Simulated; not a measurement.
# 2H-WSeTe monolayer in a perpendicular field, part 2 of 2

What dipole does a perpendicular field induce in the 2H-WSeTe monolayer, and does the gap follow? A positive field points along +c.

Plane-wave DFT, PBE-D3(BJ), built-in PAW (set soft_1); PAW set soft_1.

So far. Step 2 (Relaxation): The lattice constant a goes from 3.435 to 3.396 Å.

**3. Single point, field 0**

A sawtooth potential applies the field, turning back in the middle of the vacuum. With the dipole correction the typed value is the field outside the slab. The induced dipole is small, so the SCF threshold is tight.

The cell differs from the one that the last finished run ended in (c 38.758 → 21.513 Å).

Contents of input.yaml:

```yaml
crystal:
  lattice:
    - [3.3957513461, 0.0, 0.0]
    - [-1.6978756731, 2.9408069307, 0.0]
    - [0.0, 0.0, 21.5129192233]
  atoms:
    - { symbol: Te, position: [0.3333333333, 0.6666666667, 0.4183532652] }
    - { symbol: W, position: [0.0, 0.0, 0.5058000887] }
    - { symbol: Se, position: [0.3333333333, 0.6666666667, 0.5816467348] }
kpoints:
  mp_grid: { grid: [18, 18, 1] }
  band_path:
    path: [[0, 0, 0], [0.5, 0, 0], [0.33333333, 0.33333333, 0], [0, 0, 0]]
    npoints: 16
hamiltonian:
  xc: pbe
  dispersion: d3bj
  pseudopotentials: { kind: paw, paw: { folder: soft_1 } }
scf:
  occupations: { method: fermi_dirac, width: 0.02585 }
  convergence: { dr2_threshold: 1.0e-10 }
efield:
  axis: 3
  dipole_correction: true
  ramp_position: 0.97
  ramp_width: 0.06
  amplitude: 0
output:
  dos: { projected: true, e_range: [-6, 5] }
  write_potential: true
  write_density: true
  volumetric_format: npy
  elf: true
```

Run with:

```
dft run input.yaml --threads 2 --pin off --max-ram 3072MiB --backend cpu --events-out ev --progress --plain --runs-dir out
```

Numbers of over 12 decimals in the logs are rounded to 6 here.

The log of the run:

```text
[...]
Crystal: 3 atoms, lattice volume = 214.833 Å³
Basis set: ecut = 420 eV, 4199 PW (Γ)
Bands: 28, of which v1, the nominal top of the filled ones, is band 23 counted from 1 (22 counted from 0)
Symmetry: 6 space group operations
[...]
k-points: 37 of 324 (time reversal used)
[...]
SCF iter   1: F=—  HF=-22837.371089 eV  |F-HF|=—  |Δ(HF+E_count)|=         —  Δρ=1.75e-2  dr2=2.13e0  ethr=3.10e-3  p=-0.000 e·Å  D=-1.79e-7 V/Å  ΔV_dip=0.00 eV  dr2_dipole=1.74e-1  V_vac-E_F(+/−)=5.66/5.66 eV  ⟨swp⟩=11.4  Hψ=5827  notcnv=0
efield: sawtooth ramp at fractional position 0.9700 (set: `efield.ramp_position`, or a place that a band, a saddle search or an elastic batch's reference lends), width 0.0600; the density the first Hamiltonian is built on has a dipole p = -0.000 e·Å; the dipole correction subtracts the counter field D = -1.79e-7 V/Å, which shifts the + side's vacuum level by +0.00 eV against the − side's; the planar-averaged density in the ramp window peaks in size at 5.7e-6 e/Å³
[...]
SCF iter   2: F=—  HF=-22839.424370 eV  |F-HF|=—  |Δ(HF+E_count)|=    2.05e0  Δρ=2.97e-2  dr2=2.41e1  ethr=3.10e-3  p=-0.321 e·Å  D=-2.71e-1 V/Å  ΔV_dip=5.82 eV  dr2_dipole=6.40e0  V_vac-E_F(+/−)=6.04/0.22 eV  ⟨swp⟩=5.1  Hψ=2669  notcnv=0  defer=36  recentre
[...]
SCF iter  13: F=-22836.988299 eV  HF=-22836.988299 eV  |F-HF|=1.09e-11  |Δ(HF+E_count)|=  1.09e-10  Δρ=1.76e-7  dr2=7.49e-11  ethr=1.00e-12  p=-0.039 e·Å  D=-3.24e-2 V/Å  ΔV_dip=0.70 eV  dr2_dipole=8.93e-12  V_vac-E_F(+/−)=4.54/3.84 eV  ⟨swp⟩=11.2  Hψ=3931  notcnv=0
SCF 1 converged in 13 iterations: F = -22836.988299 eV  dr2 = 7.49e-11
[...]
NSCF: frozen V_eff on 49 k-points
efield: sawtooth ramp at fractional position 0.9700 (kept from the solve that this one continues, or follows in the run), width 0.0600; the density the first Hamiltonian is built on has a dipole p = -0.039 e·Å; the dipole correction subtracts the counter field D = -3.24e-2 V/Å, which shifts the + side's vacuum level by +0.70 eV against the − side's; the planar-averaged density in the ramp window peaks in size at 5.7e-6 e/Å³
WARN: The output density's exchange-correlation potential varies sharply where the density is thin. Do not read a vacuum level from v_tot or v_xc, or from such a field of the output density. On a cell that repeats whose density bears no net charge and no dipole along the vacuum's axis use v_es (v_loc + v_h of the components); under efield.dipole_correction with no amplitude use v_es + v_field, which holds any externa [...]
SCF converged after 13 iterations
Free energy (F): -22836.988299 eV
[...]
Internal energy: -22836.988299 eV  (E = F + TS)
E sigma→0 (E₀):  -22836.988299 eV
Fermi energy:    1.307032 eV
Dipole field:    D = -0.032429 V/Å  (p = -0.038502 e·Å, saw-weighted, corrected)
Work function:   Φ+ = 4.5413 eV   Φ− = 3.8436 eV
Levels:          The Fermi level and band energies are counted from a zero that moves with the ramp; work functions are not
[...]
--- Band table (eV; the first three rows and the last of 37) ---
  k-point 0: bands = [... 19 lower, -1.5400, -0.1775, -0.1775, 0.3122, 3.5237, 3.5237, 4.3408, 4.3408, ... 1 higher]
  k-point 1: bands = [... 19 lower, -1.5121, -0.2477, -0.2372, 0.3222, 3.3758, 3.5516, 4.0085, 4.2920, ... 1 higher]
  k-point 2: bands = [... 19 lower, -1.4444, -0.4242, -0.3803, 0.2994, 3.0946, 3.4573, 3.5515, 4.2368, ... 1 higher]
  k-point 36: bands = [... 19 lower, -2.8144, -2.6835, -1.4889, 0.5998, 2.0848, 2.9906, 3.8882, 5.3297, ... 1 higher]
```

Wall time 24 s (2 threads of Arm Neoverse V1, shared host); peak memory 0.57 GiB; 48 s of CPU time.

This step gave:

- gap on the k-mesh: 1.464 eV
- dipole along the normal: -0.03850 e·Å
- gap along the path: 1.438 eV
- smallest direct gap along the path: 1.485 eV
- step between the vacuum levels: 0.6976 eV
- ionisation energy, upper face: 5.248 eV
- electron affinity, upper face: 3.811 eV
- ionisation energy, lower face: 4.551 eV
- gap, the smaller of path and mesh: 1.438 eV

Running mean over a fixed 2.5 Å (it still follows the layers) of the planar mean; the ramp of the sawtooth is left out. Table of electron's electrostatic potential energy less the Fermi level by z:

```csv
z (Å),electron's electrostatic potential energy less the Fermi level (eV)
3.0,3.84
3.5,3.84
4.0,3.84
4.5,3.84
5.0,3.84
5.5,3.82
6.0,3.77
6.5,3.52
7.0,2.53
7.5,0.215
8.0,-2.15
8.5,-4.53
9.0,-6.33
9.5,-8.38
10.0,-9.36
10.5,-9.41
11.0,-8.76
11.5,-8.21
12.0,-6.60
12.5,-3.77
13.0,-1.25
13.5,0.702
14.0,2.29
14.5,3.74
15.0,4.36
15.5,4.50
16.0,4.53
16.5,4.54
17.0,4.54
17.5,4.54
18.0,4.54
18.5,4.54
```

The density of states has structure finer than the step of the table below, so its rows give means over 0.2 eV, whole bins alone (the curve runs from -6 to 2.71 eV). Peaks (eV: height): -4.95: 6.33, -4.46: 10.8, -2.72: 7.16, -1.20: 8.67, 1.58: 7.51, 1.75: 7.11, 2.66: 6.60.

The density of states by energy, zero at the Fermi level of the run, which the smearing sets inside the gap; means over each step:

energy (eV), density of states (states/eV a cell) and a bar:
```
     -5.8        1.5 ########
     -5.6        4.1 #######################
     -5.4        1.7 ##########
     -5.2        0.9 #####
     -5.0        2.1 ############
     -4.8        1.2 #######
     -4.6        4.6 ##########################
     -4.4        2.7 ###############
     -4.2        0.9 #####
     -4.0        2.4 #############
     -3.8        2.9 ################
     -3.6        2.6 ###############
     -3.4        2.9 ################
     -3.2        2.0 ###########
     -3.0        1.7 ##########
     -2.8        3.7 ####################
     -2.6        4.1 #######################
     -2.4        2.5 ##############
     -2.2        2.7 ###############
     -2.0        2.3 #############
     -1.8        2.9 ################
     -1.6        1.2 ######
     -1.4        1.3 #######
     -1.2        5.0 ############################
     -1.0        2.8 ###############
     -0.8        0.6 ####
     -0.6        0.0 
     -0.4        0.0 
     -0.2        0.0 
      0.0        0.0 
      0.2        0.0 
      0.4        0.0 
      0.6        0.0 
      0.8        1.4 ########
      1.0        3.6 ####################
      1.2        2.4 #############
      1.4        1.8 ##########
      1.6        5.4 ##############################
      1.8        5.1 #############################
      2.0        2.9 ################
      2.2        3.2 ##################
      2.4        2.1 ############
      2.6        2.2 #############
```

Projected DOS per atom over height of the atomic layer and energy from the Fermi level. Layers: Te W Se from below.

Values in states/eV, 22 rows by 3 columns, each cell a mean:
```
0.33 1.08 0.40
0.43 1.49 0.86
0.73 3.42 0.81
0.34 1.46 0.22
0.62 1.79 0.28
0.00 0.00 0.00
0.00 0.00 0.00
0.00 0.00 0.00
0.03 0.16 0.01
0.63 2.18 0.78
0.31 0.84 0.29
0.71 1.31 0.34
1.00 0.67 0.83
1.43 1.21 1.24
0.48 0.76 0.61
0.61 1.08 0.91
0.82 0.89 1.17
0.40 0.42 0.45
0.98 1.12 1.37
0.52 0.43 0.55
0.65 0.64 0.85
0.67 0.73 0.78
```
Columns: height of the atomic layer (Å) from 9 to 12.5 (not evenly spaced); rows upwards: energy from the Fermi level (eV) from -5.96 to 2.68.

Electronic bands along the path, in eV, zero at the Fermi level of the run, which the smearing sets inside the gap:

```csv
point,band 20,band 21,band 22,band 23,band 24,band 25,band 26,band 27
Γ,-2.85,-1.48,-1.48,-0.99,2.22,2.22,3.03,3.03
halfway,-2.84,-2.36,-1.74,-1.50,1.02,1.74,2.04,3.25
M,-3.41,-2.72,-1.62,-1.22,1.51,1.62,2.58,3.43
halfway,-3.79,-3.22,-2.69,-0.96,1.25,1.95,2.36,3.10
K,-4.12,-3.99,-2.80,-0.71,0.78,1.68,2.58,4.02
halfway,-3.63,-2.46,-2.02,-1.19,0.77,1.58,1.83,3.29
Γ,-2.85,-1.48,-1.48,-0.99,2.22,2.22,3.03,3.03
```

Valence density in the ca plane at fractional y = 0.667, with atoms of Te and Se within 0.2 Å of it. It is the smooth field of the valence electrons, not physical close to the nuclei.

Values in e/Å³, 5 rows by 16 columns, each cell a mean:
```
 0  0  0  0  0  0  0  0  0  0  0  0  0  0  0  0
 0  0  0  0  0  0  0  0  0  0  0  0  0  0  0  0
 0  0  0  0  0  0  2  5  0  0  7  1  0  0  0  0
 0  0  0  0  0  0  3  8  0  0 16  3  0  0  0  0
 0  0  0  0  0  0  0  1  0  0  1  0  0  0  0  0
```
Columns run along c (16.0 Å, from fractional 0.09 to 0.83 of the cell), rows up along a (3.4 Å). Atoms in or near the plane, at fractional coordinates: Te at (0.42, 0.33), Se at (0.58, 0.33).

Electrostatic potential energy in the ca plane at fractional y = 0.667, with atoms of Te and Se within 0.2 Å of it. With pseudopotentials it is smooth inside the atoms' cores, unlike the true potential.

Ten even steps from '0' (-23 eV) to '9' (6 eV), each cell a mean:
```
99999999999998888764347888999999999999999999
99999999999998888764246889999999999999999999
99999999999987667775557777899999999999999999
99999999999973001577777433589999999999999999
99999999999840240168874255269999999999999999
99999999999821894058873499448999999999999999
99999999999830682068873388358999999999999999
99999999999861000377776222379999999999999999
99999999999986435776667656799999999999999999
```
Columns run along c (16.0 Å, from fractional 0.17 to 0.92 of the cell; values clipped at the 3rd and 97th percentile), rows up along a (3.4 Å). Atoms in or near the plane, at fractional coordinates: Te at (0.42, 0.33), Se at (0.58, 0.33).

ELF in the ca plane at fractional y = 0.667, with atoms of Te and Se within 0.2 Å of it. It is the smooth field of the valence electrons, not physical close to the nuclei.

Values, 5 rows by 16 columns, each cell a mean:
```
0.00 0.00 0.00 0.03 0.17 0.34 0.25 0.26 0.24 0.20 0.05 0.00 0.00 0.00 0.00 0.00
0.00 0.00 0.01 0.18 0.50 0.48 0.41 0.22 0.50 0.55 0.29 0.04 0.00 0.00 0.00 0.00
0.00 0.00 0.08 0.58 0.69 0.20 0.42 0.30 0.60 0.69 0.76 0.21 0.01 0.00 0.00 0.00
0.00 0.00 0.11 0.65 0.66 0.09 0.36 0.30 0.50 0.60 0.81 0.26 0.01 0.00 0.00 0.00
0.00 0.00 0.03 0.34 0.66 0.44 0.48 0.25 0.64 0.73 0.52 0.09 0.00 0.00 0.00 0.00
```
Columns run along c (16.0 Å, from fractional 0.17 to 0.92 of the cell), rows up along a (3.4 Å). Atoms in or near the plane, at fractional coordinates: Te at (0.42, 0.33), Se at (0.58, 0.33).

The gap is 1.44 eV, with the valence edge 5.25 eV and the conduction edge 3.81 eV under the upper vacuum level. Spin-orbit coupling, left out in this run, matters for the bands of elements this heavy.

**4. Single point, field 0.1 V/Å**

Edit input.yaml of step 3 so:

```diff
@@ -24,7 +24,6 @@
   dipole_correction: true
-  ramp_position: 0.97
-  ramp_width: 0.06
-  amplitude: 0
+  ramp_position: 0.9489
+  ramp_width: 0.0939
+  amplitude: 0.1
 output:
-  dos: { projected: true, e_range: [-6, 5] }
   write_potential: true
@@ -32,2 +31 @@
   volumetric_format: npy
-  elf: true
```

The log of the run:

```text
[...]
Crystal: 3 atoms, lattice volume = 214.833 Å³
Basis set: ecut = 420 eV, 4199 PW (Γ)
Bands: 28, of which v1, the nominal top of the filled ones, is band 23 counted from 1 (22 counted from 0)
Symmetry: 6 space group operations
[...]
k-points: 37 of 324 (time reversal used)
[...]
k-point 0: bands = [... 19 lower, -1.5376, -0.1781, -0.1781, 0.3217, 3.5291, 3.5291, 4.2498, 4.3344, ... 1 higher]
  k-point 1: bands = [... 19 lower, -1.5096, -0.2497, -0.2381, 0.3319, 3.3826, 3.5571, 3.9844, 4.2855, ... 1 higher]
  k-point 2: bands = [... 19 lower, -1.4414, -0.4293, -0.3817, 0.3088, 3.1021, 3.4469, 3.5562, 4.2312, ... 1 higher]
  k-point 36: bands = [... 19 lower, -2.8123, -2.6814, -1.4903, 0.5983, 2.0847, 2.9896, 3.8874, 5.3177, ... 1 higher]
[key lines of the parts left out:]
SCF converged after 14 iterations
Free energy (F): -22836.986094 eV
Fermi energy:    1.304314 eV
Dipole field:    D = -0.004695 V/Å  (p = -0.005574 e·Å, saw-weighted, corrected)
```

Elapsed: 24 s, on 2 threads; peak memory 0.54 GiB.

The dipole is -0.00557 e·Å, 0.0329 e·Å from its value without field, and the gap 1.435 eV.

**5. Atoms held, field -0.1 V/Å**

Edit input.yaml of step 4 so:

```diff
@@ -26,3 +26,3 @@
   ramp_width: 0.0939
-  amplitude: 0.1
+  amplitude: -0.1
 output:
```

The log of the run:

```text
[...]
Crystal: 3 atoms, lattice volume = 214.833 Å³
Basis set: ecut = 420 eV, 4199 PW (Γ)
Bands: 28, of which v1, the nominal top of the filled ones, is band 23 counted from 1 (22 counted from 0)
Symmetry: 6 space group operations
[...]
k-points: 37 of 324 (time reversal used)
[...]
k-point 0: bands = [... 19 lower, -1.5376, -0.1721, -0.1721, 0.3074, 3.5230, 3.5230, 4.3519, 4.3519, ... 1 higher]
  k-point 1: bands = [... 19 lower, -1.5099, -0.2409, -0.2316, 0.3172, 3.3732, 3.5508, 4.0283, 4.3033, ... 1 higher]
  k-point 2: bands = [... 19 lower, -1.4427, -0.4144, -0.3741, 0.2947, 3.0908, 3.4715, 3.5515, 4.2472, ... 1 higher]
  k-point 36: bands = [... 19 lower, -2.8120, -2.6807, -1.4825, 0.6061, 2.0896, 2.9964, 3.8936, 5.3459, ... 1 higher]
[key lines of the parts left out:]
SCF converged after 15 iterations
Free energy (F): -22836.993796 eV
Fermi energy:    1.314332 eV
Dipole field:    D = -0.060166 V/Å  (p = -0.071432 e·Å, saw-weighted, corrected)
```

Run time: 27 s. Hardware: 2 threads; peak memory 0.54 GiB.

The dipole is -0.0714 e·Å, -0.0329 e·Å from its value without field, and the gap 1.440 eV.

**6. Response, atoms held**

This step: plane-wave DFT, PBE-D3(BJ), built-in PAW (set soft_1); response to a field along the normal, atoms held; PAW set soft_1.

The dipoles give the slope, and the difference of two potentials shows where the field is screened.

Numbers from this step:

* equivalent conductor thickness p/(ε₀AE): 5.967 Å
* distance between the outer atoms: 3.513 Å

Table of dipole of the cell by applied field:

```csv
applied field (V/Å),dipole of the cell (e·Å)
-0.1000,-0.0714
0.0000,-0.0385
0.1000,-0.00557
```

Local field over the applied field, running mean. From the potentials at -0.1 and 0.1 V/Å; running mean over 2.5 Å. The local field over applied field by z:

z (Å), local field over applied field and a bar:
```
     4.03      0.999 ##############################
     4.33      0.998 ##############################
     4.78      0.994 ##############################
     5.08      0.989 ##############################
     5.53      0.973 #############################
     5.83      0.953 #############################
     6.27      0.896 ###########################
     6.57      0.834 #########################
     6.87      0.751 ######################
     7.32      0.603 ##################
     7.62      0.500 ##############
     8.07      0.344 ##########
     8.37      0.247 #######
     8.81      0.129 ###
     9.11      0.080 #
     9.41      0.055 #
     9.86      0.041 
    10.16      0.036 
    10.61      0.033 
    10.91      0.036 
    11.35      0.046 
    11.65      0.056 #
    12.10      0.083 ##
    12.40      0.125 ###
    12.70      0.192 #####
    13.15      0.327 #########
    13.45      0.430 ############
    13.89      0.587 #################
    14.19      0.688 ####################
    14.64      0.822 ########################
    14.94      0.888 ###########################
    15.24      0.934 ############################
    15.69      0.971 #############################
    15.99      0.984 ##############################
    16.43      0.994 ##############################
    16.73      0.997 ##############################
    17.18      0.999 ##############################
    17.48      0.999 ##############################
```

Electrons, planar mean, per unit field. The induced electron density by z:

```csv
z (Å),induced electron density (e/Å³ per V/Å)
4.5,1.5e-5
5.0,4.3e-5
5.5,1.2e-4
6.0,3.2e-4
6.5,8.1e-4
7.0,0.00183
7.5,0.00320
8.0,0.00293
8.5,7.4e-4
9.0,8.5e-4
9.5,2.8e-4
10.0,-6.3e-4
10.5,-3.4e-4
11.0,3.3e-4
11.5,4.5e-4
12.0,-4.4e-4
12.5,-8.1e-4
13.0,-0.00150
13.5,-0.00347
14.0,-0.00264
14.5,-0.00126
15.0,-5.2e-4
15.5,-2.0e-4
16.0,-7.1e-5
16.5,-2.5e-5
17.0,-8.6e-6
```

The smaller of the gaps on the path and on the k-mesh, counted as 0 under 0.03 eV. Gap against applied field:

```csv
applied field (V/Å),gap (eV)
-0.1000,1.44
0.0000,1.44
0.1000,1.43
```

By hand: between -0.1 and 0.1 V/Å the dipole changes by 0.06586 e·Å, a slope of 0.3293 e·Å²/V. A perfect conductor of thickness t has p = ε₀AEt, so t = 180.95 × 0.3293 / 9.986 = 5.97 Å (e/ε₀ = 180.95 V·Å, A in Å²).

The induced dipole is that of a conductor 5.97 Å thick.

**7. What came out**

| Property | Result |
| --- | --- |
| gap without field | 1.44 eV |
| ionisation energy, upper face | 5.25 eV |
| electron affinity, upper face | 3.81 eV |
| step between the vacuum levels | 0.698 eV |
| equivalent conductor thickness, atoms held | 5.97 Å |

**Reading.** The induced dipole equals that of a perfect conductor 5.97 Å thick, while the outer atoms lie 3.51 Å apart; an out-of-plane ε follows only once a thickness t is chosen, by 1 − 1/ε = 5.97 Å / t. The two faces differ: the vacuum level above lies 0.70 eV higher than the one below. The gap stays within 0.01 eV of 1.44 eV over the fields run, up to 0.1 V/Å in size. Semilocal functionals give gaps that are too small, and excitons are not included. Spin-orbit coupling is left out, which matters for the bands of elements this heavy.

[Logs are printed without paths, hosts, clocks, repeated set-up lines and the standing remarks that a program may print on its own settings, such as how far it seeks lower states.]

[Hosts, paths, dates, database ids (printed as entryN), source tags and the programs' standing remarks are cut or masked in the printed files.]

[Maps of the electrostatic potential energy from the program leave out the sawtooth potential of an applied field or a dipole correction, so their vacuum need not be flat; planar profiles and work functions include it.]

[The density of states shown here was stored with 400 of the rows of the run's finer table, so its peaks can read low, often by over a quarter, or be missed, and its means over a window can be off by a tenth or more.]
